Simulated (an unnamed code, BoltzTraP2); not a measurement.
# CsCuF2 (invented, alpha-NaFeO2 type): band edges, effective masses and transport, part 3 of 3

Wanted: the gap, valleys, effective masses and constant-relaxation-time transport of CsCuF2 (invented, alpha-NaFeO2 type).

unnamed code; DFT LDA, scalar-relativistic, plane waves, PAW.

So far, gap on the ground-state mesh (eV): step 2 (a first look on a coarse mesh) 0.471; step 3 (relaxing cell and atoms) 0.631; step 4 (relaxing cell and atoms, k-mesh 9×9×9, smearing width 0.02 eV) 0.650; step 7 (k-mesh 9×9×9, smearing width 0.01 eV, other band count) 0.650. Also hole density-of-states mass at 300 K (m_e): step 8 (transport from the interpolated bands) 12.5.

## 9. BoltzTraP2

BoltzTraP2 reads the same dense bands, as an independent check.

This step: DFT LDA, scalar-relativistic, plane waves, PAW; rigid bands, constant relaxation time (BoltzTraP2 26.3.1).

Started as:

```
btp2 -vv -n 2 interpolate -m 3 -e -0.1 -E 0.1 boltztrap.boltztrap
btp2 -vv -n 2 integrate interpolation.bt2 300:801:250
```

Numbers of over 12 decimals in the logs are rounded to 6 here.

What it wrote:

```text
[... loader messages cut ...]
INFO    │ successfully loaded a VASP calculation
INFO    │ Fermi energy: 0.372820
INFO    │ Number of independent second-order linear response tensors: 2
INFO    │ Nvalence (before BANDANA) = 42.0
INFO    │ BANDANA output
INFO    │ 16 0.306346 0.320602 True
INFO    │ 17 0.319542 0.327449 True
INFO    │ 18 0.319542 0.328654 True
INFO    │ 19 0.340728 0.360885 True
INFO    │ 20 0.344942 0.360885 True
INFO    │ 21 0.384752 0.488533 True
INFO    │ 22 0.448078 0.538537 True
INFO    │ Nvalence (after BANDANA chops off low and high lying bands) = 10.0
INFO    │ there are 580 irreducible k points in the input
INFO    │ 1740 irreducible k points have been requested
INFO    │ 12 unique rotations
INFO    │ 20880 total k points in the sphere
INFO    │ 1852 irreducible k points have been generated
INFO    │ the interpolation took 0.429 s
INFO    │ about to save the results to <dir>
INFO    │ saving the results took 0.0624 s
INFO    │ successfully loaded a BT2 calculation
INFO    │ Fermi energy: 0.372820
INFO    │ sucessfully loaded interpolation.bt2
INFO    │ rebuilding the bands took 0.308 s
INFO    │ computing the DOS took 0.178 s
INFO    │ smoothing the DOS took 0.000412 s
INFO    │ Temperatures: [300. 550. 800.]
INFO    │ Fermi level from DFT: 0.372820
INFO    │ Refined Fermi level: 0.372799
INFO    │ Intrinsic chemical potential for each T: [0.37279928 0.37279928 0.37904971]
INFO    │ Chemical potentials: [0.32986177 0.33033622 0.33081067 0.33128511 0.33175956 0.33223401
INFO    │  ...
INFO    │ computing the FD moments took 0.059 s
INFO    │ trace output file: interpolation.trace
INFO    │ conductivity/seebeck output file: interpolation.condtens
INFO    │ Hall coefficient output file: interpolation.halltens
INFO    │ JSON output file: interpolation.btj
```

Elapsed: 3.4 s, on 2 threads of AMD EPYC 9R45, shared host; peak memory 0.78 GiB.

Resolved: 1.6 or more steps of the interpolation mesh to the thermal or Fermi wavevector, and some 400 points in the thermal shell; interpolated between the rows of .condtens and .halltens to the stated doping; y agrees with x. Transport, by row:

```tsv
T (K)	doping (cm^-3, + holes)	mu - E_VBM (eV)	S x (uV/K)	S z (uV/K)	sigma/tau x (1/(Ω m s))	sigma/tau z (1/(Ω m s))	kappa_e/tau x (W/(m K s))	kappa_e/tau z (W/(m K s))	R_H xyz, B along z (cm³/C)	resolved by the mesh
300	-1.00e21	1.322	-19	-13.2	4.40e19	4.29e19	3.51e14	3.13e14	-0.00647	yes
300	-3.00e20	0.9721	-29.9	-33.5	1.66e19	1.48e19	1.10e14	1.08e14	-0.0202	no
300	-1.00e20	0.8057	-60.1	-59.9	5.74e18	5.20e18	4.08e13	3.60e13	-0.0632	no
300	-3.00e19	0.7144	-131.3	-134.3	1.82e18	1.62e18	1.13e13	9.81e12	-0.205	no
300	-1.00e19	0.6658	-211.2	-213.7	6.08e17	5.30e17	3.51e12	3.13e12	-0.619	no
300	-1.00e18	0.5965	-400.9	-403.2	6.04e16	5.24e16	3.44e11	3.05e11	-6.26	no
300	1.00e18	0.1813	799.1	753	6.12e15	3.48e14	2.75e10	1.65e9	7.57	yes
300	1.00e19	0.1217	600.9	554.9	6.12e16	3.48e15	2.77e11	1.66e10	0.757	yes
300	3.00e19	0.0932	506.3	460.6	1.83e17	1.04e16	8.31e11	4.98e10	0.252	yes
300	1.00e20	0.0615	403.1	358.1	6.09e17	3.39e16	2.77e12	1.66e11	0.0758	yes
300	3.00e20	0.0315	309.7	267	1.81e18	9.68e16	8.32e12	4.98e11	0.0253	yes
300	1.00e21	-0.0049	210.2	176.3	5.81e18	2.78e17	2.78e13	1.65e12	0.00761	yes
550	-1.00e21	1.317	-29.7	-27.6	4.55e19	4.27e19	6.27e14	5.72e14	-0.00626	yes
550	-3.00e20	0.9667	-58.1	-60.3	1.60e19	1.48e19	2.01e14	1.86e14	-0.0208	yes
550	-1.00e20	0.7956	-109.9	-111.6	5.72e18	5.16e18	6.61e13	6.04e13	-0.0624	yes
550	-3.00e19	0.6898	-193.9	-196	1.78e18	1.59e18	1.85e13	1.66e13	-0.206	yes
550	-1.00e19	0.6228	-282.2	-284.8	5.98e17	5.30e17	6.04e12	5.38e12	-0.618	yes
550	-1.00e18	0.5095	-465	-474.8	6.38e16	5.62e16	1.04e12	5.82e11	-5.78	yes
550	1.00e18	0.3734	213.9	-604.8	9.02e15	3.48e15	3.01e12	3.51e11	-14.1	yes
550	1.00e19	0.2671	654.4	458.9	5.02e16	2.70e15	8.91e11	4.33e11	0.685	yes
550	3.00e19	0.2149	570.8	540.6	1.49e17	7.16e15	1.25e12	2.21e11	0.249	yes
550	1.00e20	0.1574	468.5	460.3	4.96e17	2.34e16	3.63e12	2.73e11	0.0754	yes
550	3.00e20	0.1042	374.4	369.6	1.48e18	6.92e16	1.08e13	6.86e11	0.0251	yes
550	1.00e21	0.043	272.2	272.2	4.83e18	2.21e17	3.57e13	2.18e12	0.00748	yes
800	-1.00e21	1.307	-46.9	-41.8	4.55e19	4.22e19	9.50e14	8.08e14	-0.00623	yes
800	-3.00e20	0.9575	-83.5	-85.4	1.58e19	1.46e19	2.79e14	2.56e14	-0.0209	yes
800	-1.00e20	0.7776	-147.1	-149.7	5.62e18	5.10e18	9.03e13	8.24e13	-0.0624	yes
800	-3.00e19	0.6545	-235.7	-239.4	1.76e18	1.58e18	2.80e13	2.39e13	-0.204	yes
800	-1.00e19	0.5739	-309.9	-321.3	6.57e17	5.84e17	1.53e13	8.91e12	-0.546	yes
800	-1.00e18	0.5058	-338	-397	2.72e17	2.32e17	1.84e13	4.15e12	-1.26	no
800	1.00e18	0.4848	-319.7	-419.4	2.11e17	1.73e17	2.18e13	3.54e12	-1.56	no
800	1.00e19	0.4187	-43	-466.7	1.23e17	6.96e16	3.45e13	3.55e12	-1.71	yes
800	3.00e19	0.3502	386.9	-354.4	1.56e17	3.13e16	2.76e13	6.10e12	-0.254	yes
800	1.00e20	0.2679	478.1	176.8	4.26e17	2.76e16	1.31e13	6.72e12	0.0534	yes
800	3.00e20	0.1912	405.1	368.2	1.25e18	6.18e16	1.34e13	3.48e12	0.0238	yes
800	1.00e21	0.1048	304.4	311.7	4.08e18	1.95e17	3.45e13	2.91e12	0.00727	yes
```

Where its mesh resolves the carriers it lies within 2 µV/K of the own sums, in the mean over directions.

## 10. Summary of results

| Quantity | Value |
| --- | --- |
| gap | 0.649 eV, indirect |
| valence-band maximum | T |
| conduction-band minimum | Γ |
| electron masses (mₑ) | 0.456, 0.456, 0.524 |
| hole masses along [100], from the top branch down (mₑ) | 5.07, 1.67 |
| hole masses along [001], from the top branch down (mₑ) | 17.1, 17.1 |
| Seebeck coefficient at 300 K, n-type 1e19 cm⁻³ (x, y, z) | -208, -208, -209 µV/K |
| Seebeck coefficient at 300 K, p-type 1e19 cm⁻³ (x, y, z) | 601, 601, 556 µV/K |

In words: CsCuF2 (invented, alpha-NaFeO2 type) has an indirect gap of 0.65 eV at this level, from T to Γ, with conductivity masses of 0.48 mₑ (from the curvature) for electrons and 6.7 mₑ (thermal average) for holes. The conduction valley is nearly isotropic. The valence top is 2-fold degenerate, so holes have several branches whose masses depend on direction. At 1e20 cm⁻³ and 300 K the power factor over τ is larger for holes, by a factor of 2.8; equal relaxation times are assumed, which favours heavy bands. At low doping and high temperature, carriers excited across this gap cut the Seebeck coefficient and raise the Lorenz number. BoltzTraP2 and the finer own interpolation differ by 1 µV/K in the median over 7 shared points, 2 at most. Between 1e17 and 1e18 cm⁻³ the Seebeck coefficient of holes falls by 197 µV/K, the (k/e) ln 10 = 198 µV/K a decade of a non-degenerate gas. At 300 K and 1e18 cm⁻³ the holes give a Lorenz number of 1.48e-8 V²/K², against 1.86e-8 for one parabolic band: bands that are flat along one direction or narrow against kT pull it down (1.49e-8 in two dimensions). Holes this heavy tend to trap themselves as small polarons, for which band transport fails. Semilocal functionals usually give gaps that are too small, and light masses that are too light along with them. Spin–orbit coupling is left out, which can shift and split bands of the heavier elements. The structure was built on a prototype and is not known to exist; its stability against other structures was not tested. The strained cells run in the unnamed code gave a negative elastic constant or turned metallic, so no strain derivatives are taken from them. An elastic constant combination is negative: this structure is mechanically unstable. Heavy hole masses rest on level differences of a few meV, which the changing plane-wave count disturbs at this cutoff; they can be off by a quarter.

[Launcher and loader lines and one remark on files are left out of these logs.]

[Logs are printed without paths, hosts, clocks, repeated set-up lines and the standing remarks that a program may print on its own settings, such as how far it seeks lower states.]

[Hosts, paths, dates, database ids (printed as entryN), source tags and the programs' standing remarks are cut or masked in the printed files.]
